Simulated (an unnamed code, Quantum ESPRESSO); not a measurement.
# ReSe (F-43m): faulty phonon inputs

Wanted: the program's answer to mistakes in the inputs for ReSe (F-43m).

Main program and level: Quantum ESPRESSO 7.5; DFT PBEsol, scalar-relativistic, plane waves, PseudoDojo norm-conserving pseudopotentials.

Report form: the programs' logs are mostly left out.

The structure was built from a prototype and need not be the compound's stable phase.

### Step 1. The structure

Symmetry: F-43m, No. 216, cubic system. The conventional cell has a = 5.482 Å, b = 5.482 Å, c = 5.482 Å, α = 90.00°, β = 90.00°, γ = 90.00°. Nearest to Re lie 4 Se at 2.37 Å. Nearest to Se lie 4 Re at 2.37 Å. Farther neighbours and most contacts between anions are not listed.

### Step 2. Self-consistent run for the response

The response is built on this ground state, so it is converged far tighter than an energy would need. Occupations are smeared.

scf.in

```
&CONTROL
  calculation = 'scf'
  prefix      = 'x'
  outdir      = './tmp'
  pseudo_dir  = './pseudo'
  tprnfor     = .true.
  tstress     = .true.
/
&SYSTEM
  ibrav       = 2
  celldm(1)   = 10.35946881
  nat         = 2
  ntyp        = 2
  ecutwfc     = 86.0
  occupations = 'smearing'
  smearing    = 'mv'
  degauss     = 0.02
/
&ELECTRONS
  conv_thr         = 1.0d-12
  mixing_beta      = 0.7
  electron_maxstep = 100
/
ATOMIC_SPECIES
 Re    186.2070  Re.upf
 Se     78.9710  Se.upf
ATOMIC_POSITIONS crystal
 Re     0.000000000   0.000000000   0.000000000
 Se     0.250000000   0.250000000   0.250000000
K_POINTS automatic
 12 12 12 0 0 0
```

Started as:

```console
OMP_NUM_THREADS=1 mpirun -n 4 pw.x -nk 4 -in scf.in > scf.out
```

Run time: 32 s. Hardware: 4 MPI ranks of Arm Neoverse V1, shared host; 2.2 min of CPU time.

This step gave:

```
volume per atom   : 20.59 Å³
pressure          : 0.04600 GPa
gap on the k-mesh : 0 eV
```

The cell stands at 0.046 GPa, close enough for phonons.

### Step 3. Zone-centre response

At q = 0 one unit cell holds all displacements; symmetry groups them into irreducible representations that are solved one by one. With smeared occupations no response to a homogeneous field can be asked.

ph.in

```
phonons
&INPUTPH
  prefix       = 'x'
  outdir       = './tmp'
  fildyn       = 'g.dyn'
  tr2_ph       = 1.0d-18
  alpha_mix(1) = 0.4
  nmix_ph      = 8
/
0.000000000 0.000000000 0.000000000
```

Started as:

```console
OMP_NUM_THREADS=1 mpirun -n 4 ph.x -nk 4 -in ph.in > ph.out
```

Elapsed: 11 min, on 4 MPI ranks.

This step gave:

* largest acoustic frequency at the zone centre before the sum rule: -3.05 cm⁻¹
* highest optical zone-centre mode (no LO-TO term): 284.6 cm⁻¹
* lowest optical zone-centre mode: 284.6 cm⁻¹

The acoustic modes at Γ come out as far as 3.0 cm⁻¹ from zero, where they should vanish, a small numerical error.

### Step 4. Ground state: Gamma-only wave functions

scf.in: that of step 2 with these lines changed.

```diff
@@ -19,5 +19,5 @@
 &ELECTRONS
-  conv_thr         = 1.0d-12
+  conv_thr         = 1.0d-10
   mixing_beta      = 0.7
-  electron_maxstep = 100
+  electron_maxstep = 60
 /
@@ -29,3 +29,2 @@
  Se     0.250000000   0.250000000   0.250000000
-K_POINTS automatic
- 12 12 12 0 0 0
+K_POINTS gamma
```

Started as:

```console
OMP_NUM_THREADS=1 mpirun -n 4 pw.x -nk 1 -in scf.in > scf.out
```

Run time: 1.1 s. Hardware: 4 MPI ranks.

The run ended normally, but on settings that are not sound.

The fault: Gamma-only wave functions; the pressure is -9.955 GPa against 0.04600 GPa in the sound run.

ph.x needs complex wavefunctions on a k mesh.

### Step 5. Linear response at Γ: Gamma-only wave functions

The response is run on the faulty ground state of the step before.

It starts from a fresh copy of the ground state of step 4.

ph.in

```
phonons
&INPUTPH
  prefix       = 'x'
  outdir       = './tmp'
  fildyn       = 'b.dyn'
  tr2_ph       = 1.0d-18
  alpha_mix(1) = 0.4
  nmix_ph      = 8
  niter_ph     = 50
/
0.000000000 0.000000000 0.000000000
```

Started as:

```console
OMP_NUM_THREADS=1 mpirun -n 4 ph.x -nk 1 -in ph.in > ph.out
```

Run time: 0.63 s. Hardware: 4 MPI ranks.

The program refused the input: “Error in routine phq_readin (1): cannot start from pw.x data file using Gamma-point tricks”.

The fault: Gamma-only wave functions.

ph.x needs complex wavefunctions on a k mesh.

### Step 6. Ground state: a potential file that isn't there

A fault is put into the input on purpose.

scf.in: that of step 4 with these lines changed.

```diff
@@ -24,3 +24,3 @@
 ATOMIC_SPECIES
- Re    186.2070  Re.upf
+ Re    186.2070  Re.UPF
  Se     78.9710  Se.upf
@@ -29,2 +29,3 @@
  Se     0.250000000   0.250000000   0.250000000
-K_POINTS gamma
+K_POINTS automatic
+ 12 12 12 0 0 0
```

Started as:

```console
OMP_NUM_THREADS=1 mpirun -n 4 pw.x -nk 4 -in scf.in > scf.out
```

Elapsed: 0.5 s, on 4 MPI ranks.

The program refused the input: “Error in routine readpp (1): file ./pseudo/Re.UPF not found”.

The fault: a potential file that isn't there.

File names are case-sensitive and are looked up in pseudo_dir.

### Step 7. What came out

```yaml
gamma_only_wave_functions_pw_x: ran to the end; the pressure is -9.955 GPa against 0.04600 GPa in the sound run
gamma_only_wave_functions_ph_x: refused: Error in routine phq_readin (1): cannot start from pw.x data file using Gamma-point tricks
a_potential_file_that_isn_t_there_pw_x: refused: Error in routine readpp (1): file ./pseudo/Re.UPF not found
```

In words: An error message ends the chain for Gamma-only wave functions and a potential file that isn't there.

[Host names and launcher messages were left out of these logs when they were recorded.]

[Logs are printed without paths, hosts, clocks, repeated set-up lines and the standing remarks that a program may print on its own settings, such as how far it seeks lower states.]

[Hosts, paths, dates, database ids (printed as entryN), source tags and the programs' standing remarks are cut or masked in the printed files.]
